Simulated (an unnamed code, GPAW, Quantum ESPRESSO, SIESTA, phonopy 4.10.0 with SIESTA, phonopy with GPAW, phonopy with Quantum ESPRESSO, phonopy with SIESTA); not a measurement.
# Be3Al (Fm-3m): frozen phonons in the unit cell, part 3 of 3

Wanted: relaxed cell and Γ modes of Be3Al (Fm-3m), from more than one program.

Quantum ESPRESSO 7.5; DFT LDA, scalar-relativistic, plane waves, JTH PAW pseudopotentials (first level; the others are named where they enter).

So far, highest optical zone-centre mode (no LO-TO term) (cm⁻¹): step 5 (force constants by phonopy, Quantum ESPRESSO LDA (own cell)) 464; step 8 (from forces to phonons, GPAW LDA (own cell)) 458; step 11 (force constants by phonopy, SIESTA PBEsol DZP) 498.

The structure was built from a prototype and need not be the compound's stable phase.

## (14) From forces to phonons, SIESTA PBEsol SZP

Level of this step: DFT PBEsol, numerical atomic orbitals (SZP), PseudoDojo norm-conserving pseudopotentials converted to PSML (phonopy 4.10.0 with SIESTA).

phonons.py

```python
import numpy as np
import phonopy

ph = phonopy.load('phonopy_disp.yaml', produce_fc=False, is_nac=False)
f = np.load('forces.npy')
ph.forces = f - f.mean(axis=1, keepdims=True)
ph.produce_force_constants()
ph.symmetrize_force_constants()
ph.run_qpoints([[0, 0, 0]])
print('THz', np.round(ph.qpoints.frequencies[0], 3))
ph.set_irreps([0, 0, 0], degeneracy_tolerance=0.05)
ph.show_irreps()
```

The run is started by

```
python phonons.py
```

Output:

```text
THz [-0.     0.     0.     7.579  7.579  7.579  9.741  9.741  9.741 15.038
 15.038 15.038]

-------------------------------
  Irreducible representations
-------------------------------
q-point: [0. 0. 0.]
Point group: m-3m
Point group at q-point: m-3m

Original rotation matrices:

     1         2         3         4         5         6
 --------  --------  --------  --------  --------  --------
  1  0  0  -1  0  0   1  1  1  -1 -1 -1   0  1  0   0 -1  0
  0  1  0   0 -1  0   0  0 -1   0  0  1   1  0  0  -1  0  0
  0  0  1   0  0 -1  -1  0  0   1  0  0  -1 -1 -1   1  1  1

     7         8         9        10        11        12
 --------  --------  --------  --------  --------  --------
[...]
13        14        15        16        17        18
 --------  --------  --------  --------  --------  --------
[...]
37        38        39        40        41        42
[...]
43        44        45        46        47        48
[...]
Transformation matrix:

-0.500  0.000 -0.500
 0.000  0.500  0.500
 0.500  0.500  0.000
[...]
C4^2       sgh       C2        sgd       C3        S6
[...]
C2        sgd       C3        S6        C4        S4
[...]
C3        S6        C2        sgd       C3        S6
[...]
C4        S4        C3        S6        C4        S4
[...]
C3        S6        C2        sgd       C3        S6
 --------  --------  --------  --------  --------  --------
[...]
C2        sgd       C3        S6        C4        S4
 --------  --------  --------  --------  --------  --------
[...]
0  0 -1   0  0  1   0  0 -1   0  0  1   0  0 -1   0  0  1
  0 -1  0   0  1  0  -1  0  0   1  0  0   0  1  0   0 -1  0

Character table:

  1 (  -0.000): T1u
    ( 3,   0.0) ( 3, 180.0) ( 1,   0.0) ( 1, 180.0) ( 1, 180.0) ( 1,   0.0)
    ( 1,   0.0) ( 1, 180.0) ( 1, 180.0) ( 1,   0.0) ( 1, 180.0) ( 1,   0.0)
    ( 1, 180.0) ( 1,   0.0) ( 1, 180.0) ( 1,   0.0) ( 0,   0.0) ( 0,   0.0)
[...]
4 (   7.579): T2g
[...]
7 (   9.741): T1u
[...]
10 (  15.038): T1u
[...]
( 0,   0.0) ( 0,   0.0) ( 1, 180.0) ( 1,   0.0) ( 0,   0.0) ( 0,   0.0)
    ( 1, 180.0) ( 1,   0.0) ( 0,   0.0) ( 0,   0.0) ( 1,   0.0) ( 1, 180.0)
```

Numbers from this step:

```yaml
highest_optical_zone_centre_mode_no_lo_to_term: 501.6 cm⁻¹
lowest_optical_zone_centre_mode: 252.8 cm⁻¹
```

No LO-TO term; unit eigenvectors of the mass-weighted matrix. Modes at Γ, with each element's share of the kinetic energy:

| mode | frequency (cm⁻¹) | symmetry | Al % | Be % |
| --- | --- | --- | --- | --- |
| 1 | 0.0 | T1u | 50 | 50 |
| 2 | 0.0 | T1u | 50 | 50 |
| 3 | 0.0 | T1u | 50 | 50 |
| 4 | 252.8 | T2g | 0 | 100 |
| 5 | 252.8 | T2g | 0 | 100 |
| 6 | 252.8 | T2g | 0 | 100 |
| 7 | 324.9 | T1u | 20 | 80 |
| 8 | 324.9 | T1u | 20 | 80 |
| 9 | 324.9 | T1u | 20 | 80 |
| 10 | 501.6 | T1u | 30 | 70 |
| 11 | 501.6 | T1u | 30 | 70 |
| 12 | 501.6 | T1u | 30 | 70 |

The highest optical mode goes from 464 cm⁻¹ in the first level to 502 cm⁻¹ in the same cell, which was relaxed with LDA and not with PBEsol.

## (15) Side by side: Quantum ESPRESSO LDA JTH PAW 50 (own cell) and SIESTA PBEsol SZP

The SIESTA run has an energy shift of 0.01 Ry.

Numbers from this step:

| Quantity | Value |
| --- | --- |
| root-mean-square difference | 97.2 cm⁻¹ |
| largest difference | 127.2 cm⁻¹ |

Optical modes, paired by symmetry label. Frequencies side by side, by row:

| q (reciprocal lattice) | mode | Quantum ESPRESSO LDA JTH PAW 50 (own cell) (cm⁻¹) | SIESTA PBEsol SZP (cm⁻¹) |
| --- | --- | --- | --- |
| 0 0 0 | 4 | 149.3 | 252.8 |
| 0 0 0 | 5 | 149.3 | 252.8 |
| 0 0 0 | 6 | 149.3 | 252.8 |
| 0 0 0 | 7 | 197.7 | 324.9 |
| 0 0 0 | 8 | 197.7 | 324.9 |
| 0 0 0 | 9 | 197.7 | 324.9 |
| 0 0 0 | 10 | 463.7 | 501.6 |
| 0 0 0 | 11 | 463.7 | 501.6 |
| 0 0 0 | 12 | 463.7 | 501.6 |

The largest difference on the solved modes is 127.2 cm⁻¹, 27 % of the first level's highest frequency, on a mode that goes from 198 to 325 cm⁻¹.

## (16) The ladder

Results are set side by side.

Optical modes at the zone centre, no LO-TO term. Levels:

| level | volume (Å³/atom) | highest (cm⁻¹) | median (cm⁻¹) | lowest optical (cm⁻¹) | imaginary modes |
| --- | --- | --- | --- | --- | --- |
| Quantum ESPRESSO LDA JTH PAW 50 (own cell) | 9.971 | 463.7 | 197.7 | 149.3 | 0 |
| GPAW LDA 650 (own cell) | 10.06 | 457.8 | 188.9 | 139.7 | 0 |
| SIESTA PBEsol DZP | 9.971 | 498.5 | 306.4 | 237.9 | 0 |
| SIESTA PBEsol SZP | 9.971 | 501.6 | 324.9 | 252.8 | 0 |

The highest mode spans 457.8 to 501.6 cm⁻¹ over the rows.

## (17) What came out

| Quantity | Value |
| --- | --- |
| space group after relaxation | Fm-3m |
| highest and lowest optical mode, Quantum ESPRESSO LDA JTH PAW 50 (own cell) | 464 and 149 cm⁻¹ |
| highest and lowest optical mode, GPAW LDA 650 (own cell) | 458 and 140 cm⁻¹ |
| highest and lowest optical mode, SIESTA PBEsol DZP | 498 and 238 cm⁻¹ |
| highest and lowest optical mode, SIESTA PBEsol SZP | 502 and 253 cm⁻¹ |
| highest optical zone-centre mode (no LO-TO term) (first level) | 463.7 cm⁻¹ |

With Quantum ESPRESSO LDA the optical modes of Be3Al at the zone centre run from 149 to 464 cm⁻¹, so it is stable at Γ. In the first level's cell, SIESTA PBEsol DZP misses Quantum ESPRESSO LDA JTH PAW 50 by 18 %, and SIESTA PBEsol SZP, the farthest, misses it by 21 % of its highest frequency (root mean square). Each in its own relaxed cell, GPAW LDA 650 misses Quantum ESPRESSO LDA JTH PAW 50 by 1.8 % of its highest frequency (root mean square). Of the further levels SIESTA PBEsol DZP and SIESTA PBEsol SZP stand closest, 3.0 % apart by the same measure, nearer to each other than either is to the first. No row of the table has an imaginary mode at the zone centre; other wavevectors were not solved. These are harmonic frequencies at zero temperature: anharmonic shifts and linewidths and thermal expansion are left out. In a metal the frequencies hang on the k mesh and the smearing, most of all near Kohn anomalies. The runs are without spin polarisation, although the cell has an odd electron count or an open d or f shell, so a magnetic state was not tested. The unnamed code's run uses PAW files made for PBE under another functional. The structure is a hypothetical one, built on a prototype. The electrons are smeared by 0.1 eV in the forces, which acts like an electron temperature; in a metal or semimetal, modes can move by several per cent with it and with the k mesh.

[Host names and launcher messages were left out of these logs when they were recorded.]

[Logs are printed without paths, hosts, clocks, repeated set-up lines and the standing remarks that a program may print on its own settings, such as how far it seeks lower states.]

[Hosts, paths, dates, database ids (printed as entryN), source tags and the programs' standing remarks are cut or masked in the printed files.]
